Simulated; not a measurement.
**Lattice dynamics of TlHg2 (built on the sites of a database entry of NaHg2)**

How does TlHg2 (built on the sites of a database entry of NaHg2) vibrate, and is this structure a minimum?

Method: DFT PBEsol, scalar-relativistic, plane waves, PAW.

The structure was built from a prototype and need not be the compound's stable phase.

### Step 1. The structure

The structure is hexagonal, space group P6/mmm (No. 191). Conventional cell: a = 4.791 Å, b = 4.791 Å, c = 3.077 Å, α = 90.00°, β = 90.00°, γ = 120.00°. Nearest to Tl lie 2 Tl at 3.08 Å and 12 Hg at 3.17 Å. Nearest to Hg lie 5 Hg at 2.77 to 3.08 Å and 6 Tl at 3.17 Å. Farther neighbours are not listed.

Coordinates:

```cif
data_structure
_symmetry_space_group_name_H-M 'P6/mmm'
_symmetry_Int_Tables_number 191
_cell_length_a 4.7909
_cell_length_b 4.7909
_cell_length_c 3.0775
_cell_angle_alpha 90.000
_cell_angle_beta 90.000
_cell_angle_gamma 120.000
_cell_volume 61.17
loop_
_atom_site_label
_atom_site_type_symbol
_atom_site_symmetry_multiplicity
_atom_site_Wyckoff_symbol
_atom_site_fract_x
_atom_site_fract_y
_atom_site_fract_z
_atom_site_occupancy
Tl1 Tl 1 a 0.00000 0.00000 0.00000 1
Hg1 Hg 2 d 0.33333 0.66667 0.50000 1
```

### Step 2. Coarse relaxation

A rough relaxation comes first, because large forces or stress need no tight tolerances yet.

The input, input.yaml:

```yaml
crystal:
  lattice:
    - [4.79091, 0.0, 0.0]
    - [-2.39545, 4.14905, 0.0]
    - [0.0, 0.0, 3.07746]
  atoms:
    - { symbol: Tl, position: [0.0, 0.0, 0.0] }
    - { symbol: Hg, position: [0.3333333333, 0.6666666667, 0.5] }
    - { symbol: Hg, position: [0.6666666667, 0.3333333333, 0.5] }
kpoints:
  mp_grid: { grid: [6, 6, 6] }
hamiltonian:
  xc: pbesol
scf:
  occupations: { method: gaussian, width: 0.1 }
output:
  forces: true
  stress: true
  eigenvalues: true
relax:
  adjacent_minimum: "off"
  f_tol: 0.05
  max_steps: 80
  cell: { stress_tol: 0.5 }
```

Command:

```console
$ dft run input.yaml --threads 8 --pin off --max-ram 14336MiB --backend cpu --events-out ev --progress --plain --runs-dir out
```

Numbers of over 12 decimals in the logs are rounded to 6 here.

Log:

```text
The last accepted step is kept in <dir> (removed where the run ends without a failure and the disk answers)
Engine: dft, aarch64-unknown-linux-gnu
Pseudopotentials: kind: paw
Pseudopotential: Tl, paw, valence charge 13, recommended cutoff 420 eV (normal), Tl.paw
Pseudopotential: Hg, paw, valence charge 20, recommended cutoff 420 eV (normal), Hg.paw
Functional definition: PBEsol
  exchange = pbesol_x
[...]
F+E_penalty+E_count = -38631.80042827 eV   max|allowed force component| = 1.974e-16 eV/Å   (the final SCF, on the basis selected at the relaxed cell)
  cell:  # Å, volume = 76.6986 Å³
    - [5.032189, -3.032133493582228e-6, 0]
    - [-2.516092, 4.358005, 1.434216410272604e-17]
    - [0, 1.0637958622580132e-17, 3.497383]
  atoms:
    - { symbol: Tl, position: [0, 0, 0] }
    - { symbol: Hg, position: [0.333333, 0.666667, 0.500000] }
    - { symbol: Hg, position: [0.666667, 0.333333, 0.500000] }
[key lines of the parts left out:]
SCF converged after 4 iterations
Free energy (F): -38631.800428 eV
Fermi energy:    13.071807 eV
P = ⅓ Tr σ = 0.0769 GPa (0.769 kbar)
```

Elapsed: 3 s, on 8 threads of Arm Neoverse V2, shared host; peak memory 0.46 GiB; 19 s of CPU time.

The steps of the relaxation:

```csv
step,energy less that of the first step (eV),largest force component (eV/Å),pressure (GPa),volume (Å³)
1,0.0000,0.0000,17.94,61.17
2,-0.5556,0.0000,5.59,69.14
3,-0.6829,0.0000,1.70,73.74
4,-0.7030,0.0000,0.15,76.09
5*,-0.7118,0.0000,0.37,76.09
6,-0.7135,0.0000,0.08,76.70
7*,-0.7136,0.0000,0.08,76.70
```

Relaxation steps marked * repeat the geometry before them on a plane-wave basis chosen anew for their cell, so energy and pressure can jump there.

Forces are held to the 24 operations that the run works with; a distortion that breaks them can't arise in this run.

```csv
cell as run,before,after,change
a (Å),4.791,5.032,+5.0 %
b (Å),4.791,5.032,+5.0 %
c (Å),3.077,3.497,+13.6 %
volume (Å³/atom),20.39,25.57,+25.4 %
```

Final coordinates:

```xyz
3
Lattice="5.0322 0.0000 0.0000 -2.5161 4.3580 0.0000 0.0000 0.0000 3.4974" Properties=species:S:1:pos:R:3 pbc="T T T"
Tl    0.0000    0.0000    0.0000
Hg    0.0000    2.9053    1.7487
Hg    2.5161    1.4527    1.7487
```

Numbers from this step:

- pressure: 0.07691 GPa
- volume per atom: 25.57 Å³
- gap on the k-mesh: 0 eV

In this step the volume went from 20.39 to 25.57 Å³/atom.

### Step 3. Bringing the structure to rest

The cell and atoms are relaxed, since residual forces and stress would shift the frequencies.

input.yaml, the sections that differ from step 2:

```yaml
crystal:
  lattice:
    - [5.0321892474, -3.0321e-06, 0.0]
    - [-2.5160919978, 4.3580052409, 0.0]
    - [0.0, 0.0, 3.497382689]
  atoms:
    - { symbol: Tl, position: [0.0, 0.0, 0.0] }
    - { symbol: Hg, position: [0.3333333333, 0.6666666667, 0.5] }
    - { symbol: Hg, position: [0.6666666667, 0.3333333333, 0.5] }
kpoints:
  mp_grid: { grid: [9, 9, 10] }
relax:
  adjacent_minimum: "off"
  f_tol: 0.005
  max_steps: 80
  cell: { stress_tol: 0.05 }
# hamiltonian, scf, output: as in step 2
```

Log:

```text
[...]
Crystal: 3 atoms, lattice volume = 76.699 Å³
Basis set: ecut = 420 eV, 1529 PW (Γ), exchange–correlation on 72×72×48 points (8 copies of the dense FFT grid, shifted against one another)
Bands: 32, of which v1, the nominal top of the filled ones, is band 27 counted from 1 (26 counted from 0)
Symmetry: 24 space group operations
[...]
k-points: 72 of 810
[...]
--- Relaxed structure (6 steps of the walk, 6 accepted, 1 SCFs on fresh bases) ---
[...]
cell:  # Å, volume = 75.9946 Å³
    - [5.281954, -3.182608344822957e-6, 0]
    - [-2.640974, 4.574308, 0]
    - [0, 0, 3.145307]
  atoms:
    - { symbol: Tl, position: [0, 0, 0] }
    - { symbol: Hg, position: [0.333333, 0.666667, 0.500000] }
    - { symbol: Hg, position: [0.666667, 0.333333, 0.500000] }
[key lines of the parts left out:]
SCF converged after 6 iterations
Free energy (F): -38631.759318 eV
Fermi energy:    13.056524 eV
P = ⅓ Tr σ = -0.0279 GPa (-0.279 kbar)
```

Elapsed: 6.6 s, on 8 threads; peak memory 0.54 GiB; 46 s of CPU time.

Relaxation path:

```csv
step,energy less that of the first step (eV),largest force component (eV/Å),pressure (GPa),volume (Å³)
1,0.0000,0.0000,0.42,76.70
2,-0.0055,0.0000,0.02,77.30
3,-0.0348,0.0000,-0.56,77.67
4,-0.0641,0.0000,-0.20,76.35
5,-0.0648,0.0000,-0.07,76.11
6,-0.0653,0.0000,-0.01,75.99
7*,-0.0652,0.0000,-0.03,75.99
```

Relaxation steps marked * repeat the geometry before them on a plane-wave basis chosen anew for their cell, so energy and pressure can jump there.

Forces are held to the 24 operations that the run works with; a distortion that breaks them can't arise in this run.

```csv
"conventional cell, symmetrised",before,after,change
a (Å),5.032,5.282,+5.0 %
b (Å),5.032,5.282,+5.0 %
c (Å),3.497,3.145,-10.1 %
volume (Å³/atom),25.57,25.33,-0.9 %
```

The relaxed structure:

```xyz
3
Lattice="5.2820 0.0000 0.0000 -2.6410 4.5743 0.0000 0.0000 0.0000 3.1453" Properties=species:S:1:pos:R:3 pbc="T T T"
Tl    0.0000    0.0000    0.0000
Hg    0.0000    3.0495    1.5727
Hg    2.6410    1.5248    1.5727
```

Numbers from this step:

```yaml
pressure: -0.02791 GPa
volume_per_atom: 25.33 Å³
```

In this step the volume went from 25.57 to 25.33 Å³/atom.

### Step 4. Tight relaxation

Phonons need a cell at rest on their own settings, so the relaxation is repeated with tight tolerances on forces and stress on the k mesh and occupations of the first response run.

The input, input.yaml:

```yaml
crystal:
  lattice:
    - [5.2819541452, -3.1826e-06, 0.0]
    - [-2.6409743164, 4.5743080626, 0.0]
    - [0.0, 0.0, 3.1453074092]
  atoms:
    - { symbol: Tl, position: [0.0, 0.0, 0.0] }
    - { symbol: Hg, position: [0.3333333333, 0.6666666667, 0.5] }
    - { symbol: Hg, position: [0.6666666667, 0.3333333333, 0.5] }
kpoints:
  mp_grid: { grid: [10, 10, 12] }
hamiltonian:
  xc: pbesol
scf:
  occupations: { method: methfessel_paxton, width: 0.15 }
output:
  forces: true
  stress: true
  eigenvalues: true
relax:
  adjacent_minimum: "off"
  f_tol: 0.001
  max_steps: 60
  cell: { stress_tol: 0.01 }
```

Log:

```text
[...]
Crystal: 3 atoms, lattice volume = 75.995 Å³
Basis set: ecut = 420 eV, 1493 PW (Γ), exchange–correlation on 72×72×48 points (8 copies of the dense FFT grid, shifted against one another)
Bands: 32, of which v1, the nominal top of the filled ones, is band 27 counted from 1 (26 counted from 0)
Symmetry: 24 space group operations
[...]
k-points: 98 of 1200
[...]
--- Relaxed structure (7 steps of the walk, 5 accepted, 1 SCFs on fresh bases) ---
[...]
cell:  # Å, volume = 76.0033 Å³
    - [5.309675, -3.199295572634665e-6, 0.0]
    - [-2.654835, 4.598315, 0.0]
    - [0.0, 0.0, 3.112907]
  atoms:
    - { symbol: Tl, position: [0, 0, 0.0] }
    - { symbol: Hg, position: [0.333333, 0.666667, 0.5] }
    - { symbol: Hg, position: [0.666667, 0.333333, 0.5] }
[key lines of the parts left out:]
SCF converged after 6 iterations
Free energy (F): -38631.734902 eV
Fermi energy:    13.143843 eV
P = ⅓ Tr σ = -0.0004 GPa (-0.004 kbar)
```

Elapsed: 11 s, on 8 threads; peak memory 0.57 GiB.

The steps of the relaxation:

```csv
step,energy less that of the first step (eV),largest force component (eV/Å),pressure (GPa),volume (Å³)
1,0.0000,0.0000,0.01,75.99
2,-0.0001,0.0000,0.00,76.00
3,0.0288,0.0000,0.58,75.54
4,-0.0002,0.0000,-0.04,76.07
5,0.0013,0.0000,0.02,76.04
6,-0.0006,0.0000,0.00,76.00
7,-0.0006,0.0000,0.00,76.00
8*,-0.0006,0.0000,0.00,76.00
```

Relaxation steps marked * repeat the geometry before them on a plane-wave basis chosen anew for their cell, so energy and pressure can jump there. Relaxation steps 3, 5 were tried and not accepted.

The run keeps the 24 symmetry operations that it works with, so distortions that break them were not tested.

```csv
"conventional cell, symmetrised",before,after,change
a (Å),5.282,5.310,+0.5 %
b (Å),5.282,5.310,+0.5 %
c (Å),3.145,3.113,-1.0 %
volume (Å³/atom),25.33,25.33,+0.0 %
```

The relaxed structure:

```
Tl Hg
1.0
     5.30967    0.00000    0.00000
    -2.65483    4.59831    0.00000
     0.00000    0.00000    3.11291
Tl Hg
1 2
Direct
  0.00000 0.00000 0.00000
  0.33333 0.66667 0.50000
  0.66667 0.33333 0.50000
```

This step gave:

| Property | Result |
| --- | --- |
| pressure | -3.87e-4 GPa |

The forces vanish by symmetry and the pressure is 0.000 GPa, within the tolerances set. The cell now holds 25.33 Å³/atom.

### Step 5. Zone-centre response

The zone centre comes first: it holds the modes that light can see, as far as symmetry allows. No field response is asked, since the mesh shows no gap.

input.yaml, the sections that differ from step 4:

```yaml
crystal:
  lattice:
    - [5.3096746926, -3.1993e-06, 0.0]
    - [-2.6548345756, 4.5983147693, 0.0]
    - [0.0, 0.0, 3.1129072841]
  atoms:
    - { symbol: Tl, position: [0.0, 0.0, 0.0] }
    - { symbol: Hg, position: [0.3333333333, 0.6666666667, 0.5] }
    - { symbol: Hg, position: [0.6666666667, 0.3333333333, 0.5] }
output:
  eigenvalues: true
phonons:
  method: dfpt
# kpoints, hamiltonian, scf: as in step 4
# relax: removed
```

Log:

```text
[...]
Crystal: 3 atoms, lattice volume = 76.003 Å³
Basis set: ecut = 420 eV, 1493 PW (Γ), exchange–correlation on 72×72×48 points (8 copies of the dense FFT grid, shifted against one another)
Bands: 32, of which v1, the nominal top of the filled ones, is band 27 counted from 1 (26 counted from 0)
Symmetry: 24 space group operations
k-points: 337 of 1200 (irreducible under 2 space group operations, time reversal used)
[...]
SCF iter   1: F=—  HF=-38631.736782 eV  |F-HF|=—  |Δ(HF+E_count)|=         —  Δρ=3.02e-3  dr2=9.68e-3  ethr=1.77e-3  ⟨swp⟩=5.6  Hψ=39345  notcnv=0
[...]
SCF iter  10: F=-38631.734902 eV  HF=-38631.734902 eV  |F-HF|=0.00e0  |Δ(HF+E_count)|=    0.00e0  S|Δr|=    0.00e0  Δρ=2.63e-8  dr2=4.24e-13  ethr=1.00e-12  ⟨swp⟩=8.1  Hψ=51249  notcnv=0
SCF 1 converged in 10 iterations: F = -38631.734902 eV  dr2 = 4.24e-13
[...]
DFPT response loops at Γ: preconditioner auto → Kerker (q_TF=auto, 2.569 Å⁻¹) (partly filled bands, converged f_vac=0.000); β = 1.00, the filter's whole step (`scf.mixing.beta` (0.50) is not read by the response loops under this deck's `scf.mixing.preconditioner`; to damp them name `kerker` or `kerker_dos`, under which they read `scf.mixing.beta`, and type it under 1.00, their step now; both keys bind the ground state too); Broyden in place of MSR1
SCF converged after 10 iterations
[...]
Free energy (F): -38631.734902 eV
[...]
Internal energy: -38631.735686 eV  (E = F + TS)
E sigma→0 (E₀):  -38631.735098 eV
Entropy (-TS):   0.000785 eV (0.262 meV/atom)
Fermi energy:    13.143843 eV
[...]
--- Band table (eV; the first three rows and the last of 337) ---
  k-point 0: bands = [... 23 lower, 6.8769, 9.7065, 11.8639, 13.6250, 13.6250, 14.0697, 14.0697, 20.3365, ... 1 higher]
  k-point 1: bands = [... 23 lower, 6.8351, 9.7667, 11.9337, 13.7590, 13.7590, 14.2112, 14.2112, 19.2366, ... 1 higher]
  k-point 2: bands = [... 23 lower, 6.7256, 9.9554, 12.1573, 14.1479, 14.1479, 14.6090, 14.6090, 17.2454, ... 1 higher]
  k-point 336: bands = [... 23 lower, 6.8907, 7.7332, 8.5538, 13.5536, 15.1769, 18.3975, 19.9534, 20.7515, ... 1 higher]
--- Phonons (Γ-DFPT): 4 representative perturbations + reference, on 337 of 1200 k-points (Σ response iterations 12) ---
  k mesh reduced under 2 symmetry operations, with k and −k counted as one. Each operation leaves every solved perturbation unchanged. A smaller set is not used because it would not reduce the number of displacements times k-points to solve
  ASR residual: 1.606e-4 → 0.000e0 eV/Å²; symmetrization residual: 4.870e-4 eV/Å²
  ASR residual per site (eV/Å²): 1.61e-4 7.91e-5 7.91e-5
  Γ frequencies (cm⁻¹): -9.33 0.00 0.00 0.00 23.94 54.89 54.89 72.24 72.24
  non-analytic LO–TO correction: not included (Born effective charges unavailable; polar crystals: no LO–TO splitting at Γ)
```

The job ended after 41 s (8 threads; peak memory 2.1 GiB; 4.9 min of CPU time).

Numbers from this step:

| Property | Result |
| --- | --- |
| sum-rule residual before enforcement | 1.61e-4 eV/Å² |
| point group | 6/mmm |
| highest optical mode at the zone centre (no LO-TO term) | 72.24 cm⁻¹ |
| lowest optical zone-centre mode | -9.33 cm⁻¹ |

Patterns of degenerate modes are one choice out of their space. The modes at Γ (shares of kinetic energy by element, %) (negative means imaginary):

```csv
mode,frequency (cm⁻¹),symmetry,Tl %,Hg %
1,-9.3,B1g,0,100
2,0.0,acoustic,34,66
3,0.0,acoustic,34,66
4,0.0,acoustic,34,66
5,23.9,A2u,66,34
6,54.9,E1u,66,34
7,54.9,E1u,66,34
8,72.2,E2g,0,100
9,72.2,E2g,0,100
```

Displacements in mode 5 (23.9 cm⁻¹), the largest set to 1:
```
Tl1  0.00  0.00  1.00
Hg2  0.00  0.00 -0.51
Hg3  0.00  0.00 -0.51
```

Displacements in mode 8 (72.2 cm⁻¹), the largest set to 1:
```
Tl1  0.00  0.00  0.00
Hg2 -0.14 -1.00  0.00
Hg3  0.14  1.00  0.00
```

Before it was imposed, the acoustic sum rule was missed by 1.6e-4 eV/Å². Small misses are needed for a sound result but don't prove that mesh and cutoff are converged. The lowest optical mode is slightly imaginary, 9.3i cm⁻¹, too near zero to call.

[end of part 1 of 2]

[Logs are printed without paths, hosts, clocks, repeated set-up lines and the standing remarks that a program may print on its own settings, such as how far it seeks lower states.]

[Hosts, paths, dates, database ids (printed as entryN), source tags and the programs' standing remarks are cut or masked in the printed files.]
